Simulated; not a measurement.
# Te on Sr(100): change of the work function, part 3 of 5

How does Te on the hollow site change the work function of Sr(100) as the layer fills?

Plane-wave DFT, PBE, built-in PAW (the session's first sound run).

So far, work function, upper face (eV): step 2 (the clean slab) 2.55; step 3 (37 atoms, coverage 0.111 ML, cell 3x3) 2.77.

## 4. Adsorbate added, k-mesh 4×4×1, coverage 0.25 ML

System of this step: Te/Sr(100). The cell holds 17 atoms: 16 Sr and 1 Te. Cell: a = 8.598 Å, b = 8.598 Å, c = 28.713 Å, α = 90.0°, β = 90.0°, γ = 90.0°. Vacuum lies along c.

Another coverage, to see how the dipoles act on each other as their distance changes.

File input.yaml:

```yaml
crystal:
  lattice:
    - [8.5984184592, 0.0, 0.0]
    - [0.0, 8.5984184592, 0.0]
    - [0.0, 0.0, 28.7131592934]
  atoms:
    - { symbol: Sr, position: [0.25, 0.25, 0.3134451318] }
    - { symbol: Sr, position: [0.0, 0.0, 0.4193199319] }
    - { symbol: Sr, position: [0.25, 0.25, 0.5239384992] }
    - { symbol: Sr, position: [0.0, 0.0, 0.6263942842] }
    - { symbol: Sr, position: [0.25, 0.75, 0.3134451318] }
    - { symbol: Sr, position: [0.0, 0.5, 0.4193199319] }
    - { symbol: Sr, position: [0.25, 0.75, 0.5239384992] }
    - { symbol: Sr, position: [0.0, 0.5, 0.6263942842] }
    - { symbol: Sr, position: [0.75, 0.25, 0.3134451318] }
    - { symbol: Sr, position: [0.5, 0.0, 0.4193199319] }
    - { symbol: Sr, position: [0.75, 0.25, 0.5239384992] }
    - { symbol: Sr, position: [0.5, 0.0, 0.6263942842] }
    - { symbol: Sr, position: [0.75, 0.75, 0.3134451318] }
    - { symbol: Sr, position: [0.5, 0.5, 0.4193199319] }
    - { symbol: Sr, position: [0.75, 0.75, 0.5239384992] }
    - { symbol: Sr, position: [0.5, 0.5, 0.6263942842] }
    - { symbol: Te, position: [0.25, 0.25, 0.6865548682] }
kpoints:
  mp_grid: { grid: [4, 4, 1] }
hamiltonian:
  xc: pbe
scf:
  occupations: { method: fermi_dirac, width: 0.1 }
  convergence: { dr2_threshold: 1.0e-08 }
efield:
  axis: 3
  dipole_correction: true
  ramp_position: 0.97
  ramp_width: 0.06
relax:
  f_tol: 0.02
  max_steps: 60
  constraints: [{ sites: [0, 1, 4, 5, 8, 9, 12, 13] }]
output:
  bader: true
  dos: { projected: true, e_range: [-8, 4] }
  write_potential: true
  write_density: true
  volumetric_format: npy
  elf: true
```

Run with:

```console
$ dft run input.yaml --threads 4 --pin off --max-ram 12288MiB --backend cpu --events-out ev --progress --plain --runs-dir out
```

Numbers of over 12 decimals in the logs are rounded to 6 here.

Log:

```text
[...]
Crystal: 17 atoms, lattice volume = 2122.844 Å³
Basis set: ecut = 420 eV, 41543 PW (Γ), exchange–correlation on 120×120×384 points (8 copies of the dense FFT grid, shifted against one another)
Bands: 106, of which v1, the nominal top of the filled ones, is band 88 counted from 1 (87 counted from 0)
Symmetry: 8 space group operations
[...]
k-points: 6 of 16
[...]
SCF iter   1: F=—  HF=-63687.668634 eV  |F-HF|=—  |Δ(HF+E_count)|=         —  Δρ=2.17e-3  dr2=3.72e0  ethr=1.77e-3  p=-0.363 e·Å  D=-3.10e-2 V/Å  ΔV_dip=0.89 eV  dr2_dipole=4.27e-1  V_vac-E_F(+/−)=3.20/2.31 eV  ⟨swp⟩=19.8  Hψ=4519  notcnv=0
[...]
SCF iter  10: F=-63687.485444 eV  HF=-63687.485444 eV  |F-HF|=6.91e-10  |Δ(HF+E_count)|=   2.18e-9  Δρ=1.64e-7  dr2=1.49e-9  ethr=5.68e-12  p=-0.362 e·Å  D=-3.08e-2 V/Å  ΔV_dip=0.89 eV  dr2_dipole=9.07e-11  V_vac-E_F(+/−)=3.44/2.56 eV  ⟨swp⟩=10.2  Hψ=4891  notcnv=0
SCF 1 converged in 10 iterations: F = -63687.485444 eV  dr2 = 1.49e-9
[...]
relax step   1: F+E_penalty+E_count = -63687.48544372 eV  Δ(F+E_penalty+E_count) = +0.000e0 eV  max|allowed force component| = 8.159e-1 eV/Å  Δτ_max = 0.0000 Å  (10 SCF iters, accepted)
[...]
SCF iter   8: F=-63687.653586 eV  HF=-63687.653586 eV  |F-HF|=1.32e-9  |Δ(HF+E_count)|=   1.09e-7  Δρ=3.81e-7  dr2=9.88e-9  ethr=5.68e-12  p=-0.274 e·Å  D=-2.33e-2 V/Å  ΔV_dip=0.67 eV  dr2_dipole=6.49e-10  V_vac-E_F(+/−)=3.23/2.55 eV  ⟨swp⟩=11.3  Hψ=6066  notcnv=0
SCF 2 converged in 8 iterations: F = -63687.653586 eV  dr2 = 9.88e-9
relax step   2: F+E_penalty+E_count = -63687.65358579 eV  Δ(F+E_penalty+E_count) = -1.681e-1 eV  max|allowed force component| = 3.577e-1 eV/Å  Δτ_max = 0.1661 Å  (8 SCF iters, accepted)
SCF iter   1: F=—  HF=-63687.691566 eV  |F-HF|=—  |Δ(HF+E_count)|=         —  Δρ=5.31e-4  dr2=6.03e-2  ethr=3.10e-4  p=-0.274 e·Å  D=-2.33e-2 V/Å  ΔV_dip=0.67 eV  dr2_dipole=3.16e-2  V_vac-E_F(+/−)=3.22/2.55 eV  ⟨swp⟩=4.2  Hψ=1240  notcnv=0
[...]
SCF iter   9: F=-63687.686324 eV  HF=-63687.686324 eV  |F-HF|=3.13e-10  |Δ(HF+E_count)|=   2.39e-9  Δρ=1.16e-7  dr2=8.03e-10  ethr=5.68e-12  p=-0.224 e·Å  D=-1.91e-2 V/Å  ΔV_dip=0.55 eV  dr2_dipole=4.05e-11  V_vac-E_F(+/−)=3.10/2.55 eV  ⟨swp⟩=11.0  Hψ=5674  notcnv=0
SCF 3 converged in 9 iterations: F = -63687.686324 eV  dr2 = 8.03e-10
relax step   3: F+E_penalty+E_count = -63687.68632380 eV  Δ(F+E_penalty+E_count) = -3.274e-2 eV  max|allowed force component| = 5.204e-2 eV/Å  Δτ_max = 0.1099 Å  (9 SCF iters, accepted)
[...]
relax step   4: F+E_penalty+E_count = -63687.68997094 eV  Δ(F+E_penalty+E_count) = -3.647e-3 eV  max|allowed force component| = 2.951e-2 eV/Å  Δτ_max = 0.0502 Å  (8 SCF iters, accepted)
SCF iter   1: F=—  HF=-63687.693298 eV  |F-HF|=—  |Δ(HF+E_count)|=         —  Δρ=3.49e-4  dr2=8.85e-3  ethr=4.87e-5  p=-0.213 e·Å  D=-1.81e-2 V/Å  ΔV_dip=0.52 eV  dr2_dipole=5.50e-4  V_vac-E_F(+/−)=3.08/2.56 eV  ⟨swp⟩=4.0  Hψ=1619  notcnv=0
[...]
SCF iter   8: F=-63687.691624 eV  HF=-63687.691624 eV  |F-HF|=3.27e-9  |Δ(HF+E_count)|=   4.62e-8  Δρ=1.66e-7  dr2=4.15e-9  ethr=5.68e-12  p=-0.196 e·Å  D=-1.67e-2 V/Å  ΔV_dip=0.48 eV  dr2_dipole=1.09e-9  V_vac-E_F(+/−)=3.04/2.56 eV  ⟨swp⟩=16.0  Hψ=6014  notcnv=0
SCF 5 converged in 8 iterations: F = -63687.691624 eV  dr2 = 4.15e-9
relax step   5: F+E_penalty+E_count = -63687.69162433 eV  Δ(F+E_penalty+E_count) = -1.653e-3 eV  max|allowed force component| = 1.858e-2 eV/Å  Δτ_max = 0.0732 Å  (8 SCF iters, accepted)
[...]
SCF converged after 8 iterations
Free energy (F): -63687.691624 eV
[...]
Internal energy: -63687.062801 eV  (E = F + TS)
E sigma→0 (E₀):  -63687.377213 eV
Entropy (-TS):   -0.628824 eV (-36.990 meV/atom)
Fermi energy:    0.716567 eV
Dipole field:    D = -0.016750 V/Å  (p = -0.196499 e·Å, saw-weighted, corrected)
Work function:   Φ+ = 3.0359 eV   Φ− = 2.5549 eV
[...]
--- Forces (eV/Å), atoms counted from 1 ---
  atom   1  Sr    -0.00000000     0.00000000     0.08233362
  atom   2  Sr     0.00241206     0.00241206    -0.08518717
  atom   3  Sr    -0.00000000     0.00000000    -0.00888015
  atom   4  Sr    -0.01386177    -0.01386177    -0.00470225
  atom   5  Sr     0.00000000     0.00000000     0.09745814
  atom   6  Sr     0.00241206    -0.00241206    -0.08518717
  atom   7  Sr    -0.00000000     0.00000000    -0.00199075
  atom   8  Sr    -0.01386177     0.01386177    -0.00470225
  atom   9  Sr    -0.00000000     0.00000000     0.09745814
  atom  10  Sr    -0.00241206     0.00241206    -0.08518717
  atom  11  Sr     0.00000000     0.00000000    -0.00199075
  atom  12  Sr     0.01386177    -0.01386177    -0.00470225
  atom  13  Sr    -0.00000000     0.00000000     0.07943208
  atom  14  Sr    -0.00241206    -0.00241206    -0.08518717
  atom  15  Sr    -0.00000000     0.00000000    -0.00284138
  atom  16  Sr     0.01386177     0.01386177    -0.00470225
  atom  17  Te     0.00000000     0.00000000     0.01857862
  max |Σ_I F_I| component: 1.26e-7 eV/Å
--- Band table (eV; the first three rows and the last of 6) ---
  k-point 0: bands = [... 84 lower, 0.2076, 0.3258, 0.3949, 0.7105, 0.8657, 0.8977, 0.8977, 0.9442, ... 14 higher]
  k-point 1: bands = [... 84 lower, 0.2736, 0.3033, 0.4323, 0.6445, 0.7696, 0.8918, 0.9032, 0.9322, ... 14 higher]
  k-point 2: bands = [... 84 lower, 0.3203, 0.3367, 0.3618, 0.5190, 0.5302, 0.9226, 0.9680, 0.9779, ... 14 higher]
  k-point 5: bands = [... 84 lower, 0.2981, 0.6969, 0.7672, 0.7672, 1.1880, 1.3312, 1.3422, 1.3422, ... 14 higher]
--- Relaxed structure (5 steps of the walk, 5 accepted, 0 SCFs on fresh bases) ---
  F+E_penalty+E_count = -63687.69162433 eV   max|allowed force component| = 1.858e-2 eV/Å
  atoms:
    - { symbol: Sr, position: [0.25, 0.25, 0.313445] }
    - { symbol: Sr, position: [0.0, 0.0, 0.419320] }
    - { symbol: Sr, position: [0.25, 0.25, 0.524766] }
    - { symbol: Sr, position: [0.00147963, 0.00147963, 0.628444] }
    - { symbol: Sr, position: [0.25, 0.750000, 0.313445] }
    - { symbol: Sr, position: [0.0, 0.5, 0.419320] }
    - { symbol: Sr, position: [0.25, 0.750000, 0.523017] }
    - { symbol: Sr, position: [0.00147963, 0.498520, 0.628444] }
    - { symbol: Sr, position: [0.750000, 0.25, 0.313445] }
    - { symbol: Sr, position: [0.5, 0.0, 0.419320] }
    - { symbol: Sr, position: [0.750000, 0.25, 0.523017] }
    - { symbol: Sr, position: [0.498520, 0.00147963, 0.628444] }
    - { symbol: Sr, position: [0.750000, 0.750000, 0.313445] }
    - { symbol: Sr, position: [0.5, 0.5, 0.419320] }
    - { symbol: Sr, position: [0.750000, 0.750000, 0.523883] }
    - { symbol: Sr, position: [0.498520, 0.498520, 0.628444] }
    - { symbol: Te, position: [0.25, 0.25, 0.672644] }
--- Bader charges: 17 sites ---
  site symbol  charge [e]  shift [e]
     0     Sr     -0.1384     0.0000
     1     Sr      0.1572     0.0000
     2     Sr      0.1445     0.0000
     3     Sr      0.2239     0.0000
     4     Sr     -0.1349     0.0000
     5     Sr      0.1572     0.0000
     6     Sr      0.1885     0.0000
     7     Sr      0.2239     0.0000
     8     Sr     -0.1349     0.0000
     9     Sr      0.1572     0.0000
    10     Sr      0.1885     0.0000
    11     Sr      0.2240     0.0000
    12     Sr     -0.1560     0.0000
    13     Sr      0.1572     0.0000
    14     Sr      0.0802     0.0000
    15     Sr      0.2240     0.0000
    16     Te     -1.5623     0.0000
  estimated error of the sums over rays = 5.6e-4 e
```

It took 3.3 min on 4 threads of Arm Neoverse V2, shared host; peak memory 4.4 GiB; 13 min of CPU time.

Relaxation path:

| step | energy less that of the first step (eV) | largest force component (eV/Å) |
| --- | --- | --- |
| 1 | 0.0000 | 0.8159 |
| 2 | -0.1681 | 0.3577 |
| 3 | -0.2009 | 0.0520 |
| 4 | -0.2045 | 0.0295 |
| 5 | -0.2062 | 0.0186 |

Forces are held to the 8 operations that the run works with; a distortion that breaks them can't arise in this run.

The atoms that moved most (Å):

| atom | dx | dy | dz | length |
| --- | --- | --- | --- | --- |
| Te17 | 0.000 | 0.000 | -0.399 | 0.399 |
| Sr16 | -0.013 | -0.013 | 0.059 | 0.062 |
| Sr12 | -0.013 | 0.013 | 0.059 | 0.062 |
| Sr8 | 0.013 | -0.013 | 0.059 | 0.062 |
| Sr4 | 0.013 | 0.013 | 0.059 | 0.062 |
| Sr7 | 0.000 | 0.000 | -0.026 | 0.026 |
| Sr11 | 0.000 | 0.000 | -0.026 | 0.026 |
| Sr3 | 0.000 | 0.000 | 0.024 | 0.024 |

The relaxed structure:

```xyz
17
Lattice="8.5984 0.0000 0.0000 0.0000 8.5984 0.0000 0.0000 0.0000 28.7132" Properties=species:S:1:pos:R:3
Sr    2.1496    2.1496    9.0000
Sr    0.0000    0.0000   12.0400
Sr    2.1496    2.1496   15.0677
Sr    0.0127    0.0127   18.0446
Sr    2.1496    6.4488    9.0000
Sr    0.0000    4.2992   12.0400
Sr    2.1496    6.4488   15.0175
Sr    0.0127    4.2865   18.0446
Sr    6.4488    2.1496    9.0000
Sr    4.2992    0.0000   12.0400
Sr    6.4488    2.1496   15.0175
Sr    4.2865    0.0127   18.0446
Sr    6.4488    6.4488    9.0000
Sr    4.2992    4.2992   12.0400
Sr    6.4488    6.4488   15.0423
Sr    4.2865    4.2865   18.0446
Te    2.1496    2.1496   19.3137
```

This step gave:

| Item | Value |
| --- | --- |
| energy at zero smearing | -63687.3772 eV |
| work function, upper face | 3.036 eV |
| work function, lower face | 2.555 eV |
| dipole along the normal | -0.1965 e·Å |
| step between the vacuum levels | 0.4809 eV |

The density of states has structure finer than the step of the table below, so its rows give means over 0.25 eV, whole bins alone (the curve runs from -8 to 0.69 eV). Peaks (eV: height): -3.010: 43.7, -1.410: 26.3, -0.510: 23.6, -0.390: 26.7, -0.060: 28.6, 0.180: 40.8, 0.390: 43.2.

Density of states against energy, zero at the Fermi level; means over each step:

| energy (eV) | density of states (states/eV a cell) |
| --- | --- |
| -3.50 | 0.00558 |
| -3.25 | 6.55 |
| -3.00 | 15.5 |
| -2.75 | 7.40 |
| -2.50 | 4.50 |
| -2.25 | 6.24 |
| -2.00 | 7.34 |
| -1.75 | 6.66 |
| -1.50 | 9.87 |
| -1.25 | 11.9 |
| -1.00 | 12.0 |
| -0.75 | 15.9 |
| -0.50 | 13.7 |
| -0.25 | 18.2 |
| 0.00 | 15.6 |
| 0.25 | 25.9 |
| 0.50 | 41.1 |

Projected DOS per atom over height of the atomic layer and energy from the Fermi level. Layers: Sr4 Sr4 Sr4 Sr4 Te from below.

Values in states/eV, 22 rows by 5 columns, each cell a mean:
```
0.1 0.1 0.1 0.1 0.1
0.2 0.2 0.2 0.3 0.1
0.5 0.5 0.6 0.9 0.4
0.8 0.7 0.5 0.6 0.4
0.7 0.7 0.7 0.4 0.4
0.5 0.5 0.5 0.4 0.4
0.6 0.5 0.6 0.2 0.7
0.3 0.3 0.3 0.1 1.2
0.3 0.3 0.2 0.1 2.3
0.1 0.2 0.3 0.6 8.0
0.0 0.1 0.1 0.0 0.2
0.0 0.0 0.0 0.0 0.0
0.0 0.0 0.0 0.0 0.0
0.0 0.0 0.0 0.0 0.0
0.0 0.0 0.0 0.0 0.0
0.0 0.0 0.0 0.0 0.0
0.0 0.0 0.0 0.0 0.0
0.0 0.0 0.0 0.0 0.0
0.0 0.0 0.0 0.0 0.0
0.0 0.0 0.0 0.0 0.0
0.0 0.0 0.0 0.0 0.0
0.0 0.0 0.0 0.0 0.0
```
Columns: height of the atomic layer (Å) from 9 to 19.3 (not evenly spaced); rows upwards: energy from the Fermi level (eV) from -7.96 to 0.645.

Electrostatic potential energy in the ca plane at fractional y = 0.250, with atoms of Sr and Te within 0.2 Å of it. With pseudopotentials it is smooth inside the atoms' cores, unlike the true potential.

Values in eV, 12 rows by 16 columns, each cell a mean:
```
  3   2   3   2   0   2   3   2   2   3   4   4   4   4   4   4
  3   4   3  -3 -15  -4   2   3   3   3   3   4   4   4   4   4
  2   4   3 -12 -30 -16   2   4   4   3   3   4   4   4   4   4
  2   4   3 -10 -29 -14   2   4   4   3   3   4   4   4   4   4
  3   3   3  -1  -8  -2   3   3   3   3   4   4   4   4   4   4
  3   2   3   2   1   2   3   2   2   3   4   4   4   4   4   4
  3   2   3   2   0   2   2   2   2   3   4   4   4   4   4   4
  3   4   3  -2 -15  -6   2   2  -9  -6   4   4   4   4   4   4
  2   4   3 -11 -30 -18   1  -2  -3  -7   2   4   4   4   4   4
  2   4   3  -9 -30 -15   1  -1  -7  -9   2   4   4   4   4   4
  3   3   3  -1  -8  -2   2   2  -5  -2   4   4   4   4   4   4
  3   2   3   2   1   2   2   2   2   3   4   4   4   4   4   4
```
Columns run along c (16.0 Å, from fractional 0.37 to 0.93 of the cell; values clipped at the 3rd and 97th percentile), rows up along a (8.6 Å). Atoms in or near the plane, at fractional coordinates: Sr at (0.52, 0.25), Sr at (0.52, 0.75), Te at (0.67, 0.25).

ELF in the ca plane at fractional y = 0.250, with atoms of Sr and Te within 0.2 Å of it. It is the smooth field of the valence electrons, not physical close to the nuclei.

Ten even steps from '0' (0.00) to '9' (0.85), each cell a mean:
```
55433445543222356643111111110000000000000000
55544555321010124664321110000000000000000000
45666664201454212466543211000000000000000000
25667763126999721367766532100000000000000000
14677762149868951257777653210000000000000000
14677762159615961257777654210000000000000000
14677762149868951257777653210000000000000000
25667763116999721367766532100000000000000000
45666664201454102566543211000000000000000000
55544455421011124654321110000000000000000000
55433345543222356643111111110000000000000000
65433345554333456532112344432100000000000000
55444455532111234322246777764310000000000000
45555565310122111222478888886431000000000000
35666664113788510124787666788642100000000000
15677763128999950136775324688742100000000000
14677763149825971036863001578753100000000000
14677763149836971036863001578753100000000000
15677763128999940135775324688742100000000000
35666664113787510124687666888642100000000000
45555565310122111222478888886431000000000000
55444455532111234322246777764310000000000000
65433345554333466532112344432100000000000000
```
Columns run along c (16.0 Å, from fractional 0.37 to 0.93 of the cell), rows up along a (8.6 Å). Atoms in or near the plane, at fractional coordinates: Sr at (0.52, 0.25), Sr at (0.52, 0.75), Te at (0.67, 0.25).

Valence density in the ca plane at fractional y = 0.250, with atoms of Sr and Te within 0.2 Å of it. It is the smooth field of the valence electrons, not physical close to the nuclei.

Values in units of 1e0 e/Å³, 12 rows by 16 columns, each cell a mean:
```
0.0 0.0 0.0 0.0 0.1 0.0 0.0 0.0 0.0 0.0 0.0 0.0 0.0 0.0 0.0 0.0
0.0 0.0 0.0 0.1 0.7 0.2 0.0 0.0 0.0 0.0 0.0 0.0 0.0 0.0 0.0 0.0
0.0 0.0 0.0 0.6 2.3 0.9 0.0 0.0 0.0 0.0 0.0 0.0 0.0 0.0 0.0 0.0
0.0 0.0 0.0 0.5 2.1 0.7 0.0 0.0 0.0 0.0 0.0 0.0 0.0 0.0 0.0 0.0
0.0 0.0 0.0 0.1 0.3 0.1 0.0 0.0 0.0 0.0 0.0 0.0 0.0 0.0 0.0 0.0
0.0 0.0 0.0 0.0 0.0 0.0 0.0 0.0 0.0 0.0 0.0 0.0 0.0 0.0 0.0 0.0
0.0 0.0 0.0 0.0 0.1 0.0 0.0 0.1 0.1 0.1 0.0 0.0 0.0 0.0 0.0 0.0
0.0 0.0 0.0 0.1 0.7 0.2 0.0 0.1 0.7 0.5 0.1 0.0 0.0 0.0 0.0 0.0
0.0 0.0 0.0 0.5 2.3 1.0 0.1 0.3 6.7 3.8 0.1 0.0 0.0 0.0 0.0 0.0
0.0 0.0 0.0 0.4 2.1 0.8 0.0 0.2 4.5 2.6 0.1 0.0 0.0 0.0 0.0 0.0
0.0 0.0 0.0 0.1 0.3 0.1 0.0 0.1 0.4 0.3 0.0 0.0 0.0 0.0 0.0 0.0
0.0 0.0 0.0 0.0 0.0 0.0 0.0 0.0 0.1 0.1 0.0 0.0 0.0 0.0 0.0 0.0
```
Columns run along c (16.0 Å, from fractional 0.37 to 0.93 of the cell), rows up along a (8.6 Å). Atoms in or near the plane, at fractional coordinates: Sr at (0.52, 0.25), Sr at (0.52, 0.75), Te at (0.67, 0.25).

The relaxation took 5 steps and lowered the energy by 0.21 eV; the largest force on the free atoms ends at 0.019 eV/Å.

By hand: a sheet of dipoles makes a step −p/(ε₀A) in the electron's potential. With e/ε₀ = 180.95 V·Å, p = -0.1965 e·Å and A = 73.93 Å², that is −180.95 × (-0.1965) / 73.93 = +0.481 eV, and the two vacuum levels of the run differ by +0.481 eV.

The covered face has 3.04 eV, +0.48 eV against the clean one; the bare back face has moved by -0.01 eV, a measure of how thin the slab is.

## 5. The covered slab, k-mesh 4×4×1, coverage 0.5 ML

System of this step: Te/Sr(100). The cell holds 18 atoms: 16 Sr and 2 Te. Its edges and angles: a = 8.598 Å, b = 8.598 Å, c = 28.713 Å, α = 90.0°, β = 90.0°, γ = 90.0°. Vacuum lies along c.

Another coverage, to see how the dipoles act on each other as their distance changes.

Edit input.yaml of step 4 so:

```diff
@@ -23,2 +23,3 @@
     - { symbol: Te, position: [0.25, 0.25, 0.6865548682] }
+    - { symbol: Te, position: [0.75, 0.75, 0.6865548682] }
 kpoints:
@@ -45,2 +46 @@
   volumetric_format: npy
-  elf: true
```

Log:

```text
[...]
Crystal: 18 atoms, lattice volume = 2122.844 Å³
Basis set: ecut = 420 eV, 41543 PW (Γ), exchange–correlation on 120×120×384 points (8 copies of the dense FFT grid, shifted against one another)
Bands: 116, of which v1, the nominal top of the filled ones, is band 96 counted from 1 (95 counted from 0)
Symmetry: 16 space group operations
[...]
2     Sr      0.0660     0.0000
     3     Sr      0.6484     0.0000
     4     Sr     -0.1277     0.0000
     5     Sr      0.1470     0.0000
     6     Sr      0.1636     0.0000
     7     Sr      0.6483     0.0000
[...]
14     Sr      0.0660     0.0000
    15     Sr      0.6483     0.0000
    16     Te     -1.5365     0.0000
    17     Te     -1.5366     0.0000
  estimated error of the sums over rays = 5.8e-4 e
[key lines of the parts left out:]
SCF converged after 8 iterations
Free energy (F): -70670.696867 eV
Fermi energy:    0.797714 eV
Dipole field:    D = -0.029011 V/Å  (p = -0.340349 e·Å, saw-weighted, corrected)
Work function:   Φ+ = 3.3807 eV   Φ− = 2.5476 eV
```

Wall time 3.6 min (4 threads); peak memory 4.8 GiB.

The steps of the relaxation:

| step | energy less that of the first step (eV) | largest force component (eV/Å) |
| --- | --- | --- |
| 1 | 0.0000 | 1.0564 |
| 2 | -0.4969 | 0.4412 |
| 3 | -0.5987 | 0.0934 |
| 4 | -0.6048 | 0.0240 |
| 5 | -0.6057 | 0.0019 |

The run keeps the 16 symmetry operations that it works with, so distortions that break them were not tested.

The atoms that moved most (Å):

| atom | dx | dy | dz | length |
| --- | --- | --- | --- | --- |
| Te18 | 0.000 | 0.000 | -0.407 | 0.407 |
| Te17 | 0.000 | 0.000 | -0.407 | 0.407 |
| Sr8 | 0.000 | 0.000 | 0.142 | 0.142 |
| Sr12 | 0.000 | 0.000 | 0.142 | 0.142 |
| Sr16 | 0.000 | 0.000 | 0.142 | 0.142 |
| Sr4 | 0.000 | 0.000 | 0.142 | 0.142 |
| Sr3 | 0.000 | 0.000 | 0.047 | 0.047 |
| Sr15 | 0.000 | 0.000 | 0.047 | 0.047 |

The relaxed structure:

```cif
data_structure
_symmetry_space_group_name_H-M 'P 1'
_symmetry_Int_Tables_number 1
_cell_length_a 8.5984
_cell_length_b 8.5984
_cell_length_c 28.7132
_cell_angle_alpha 90.000
_cell_angle_beta 90.000
_cell_angle_gamma 90.000
_cell_volume 2122.84
loop_
_atom_site_label
_atom_site_type_symbol
_atom_site_fract_x
_atom_site_fract_y
_atom_site_fract_z
_atom_site_occupancy
Sr1 Sr 0.25000 0.25000 0.31345 1
Sr2 Sr 0.00000 0.00000 0.41932 1
Sr3 Sr 0.25000 0.25000 0.52557 1
Sr4 Sr 0.00000 0.00000 0.63133 1
Sr5 Sr 0.25000 0.75000 0.31345 1
Sr6 Sr 0.00000 0.50000 0.41932 1
Sr7 Sr 0.25000 0.75000 0.52263 1
Sr8 Sr 0.00000 0.50000 0.63133 1
Sr9 Sr 0.75000 0.25000 0.31345 1
Sr10 Sr 0.50000 0.00000 0.41932 1
Sr11 Sr 0.75000 0.25000 0.52263 1
Sr12 Sr 0.50000 0.00000 0.63133 1
Sr13 Sr 0.75000 0.75000 0.31345 1
Sr14 Sr 0.50000 0.50000 0.41932 1
Sr15 Sr 0.75000 0.75000 0.52557 1
Sr16 Sr 0.50000 0.50000 0.63133 1
Te17 Te 0.25000 0.25000 0.67238 1
Te18 Te 0.75000 0.75000 0.67238 1
```

The density of states has structure finer than the step of the table below, so its rows give means over 0.25 eV, whole bins alone (the curve runs from -8 to 0.72 eV). Peaks (eV: height): -3.280: 57.8, -2.650: 53.2, -2.500: 31.1, 0.270: 37.1, 0.330: 39.1, 0.600: 61.7, 0.660: 68.0.

The density of states by energy, zero at the Fermi level; means over each step:

energy (eV), density of states (states/eV a cell) and a bar:
```
    -3.75        0.0 
    -3.50        0.0 
    -3.25       17.4 ##############
    -3.00        9.8 ########
    -2.75       13.6 ###########
    -2.50       12.8 ##########
    -2.25        7.1 ######
    -2.00        3.1 ##
    -1.75        9.9 ########
    -1.50        4.7 ####
    -1.25       11.6 #########
    -1.00       13.3 ###########
    -0.75       11.1 #########
    -0.50       12.7 ##########
    -0.25       19.1 ###############
     0.00       17.4 ##############
     0.25       23.5 ###################
     0.50       38.0 ##############################
```

The relaxation took 5 steps and lowered the energy by 0.61 eV; the largest force on the free atoms ends at 0.0019 eV/Å.

The covered face has 3.38 eV, +0.83 eV against the clean one; the bare back face has moved by -0.02 eV, a measure of how thin the slab is.

(Part 3 of 5 ends here.)

[Logs are printed without paths, hosts, clocks, repeated set-up lines and the standing remarks that a program may print on its own settings, such as how far it seeks lower states.]

[Hosts, paths, dates, database ids (printed as entryN), source tags and the programs' standing remarks are cut or masked in the printed files.]

[Maps of the electrostatic potential energy from the program leave out the sawtooth potential of an applied field or a dipole correction, so their vacuum need not be flat; planar profiles and work functions include it.]

[The density of states shown here was stored with 400 of the rows of the run's finer table, so its peaks can read low, often by over a quarter, or be missed, and its means over a window can be off by a tenth or more.]
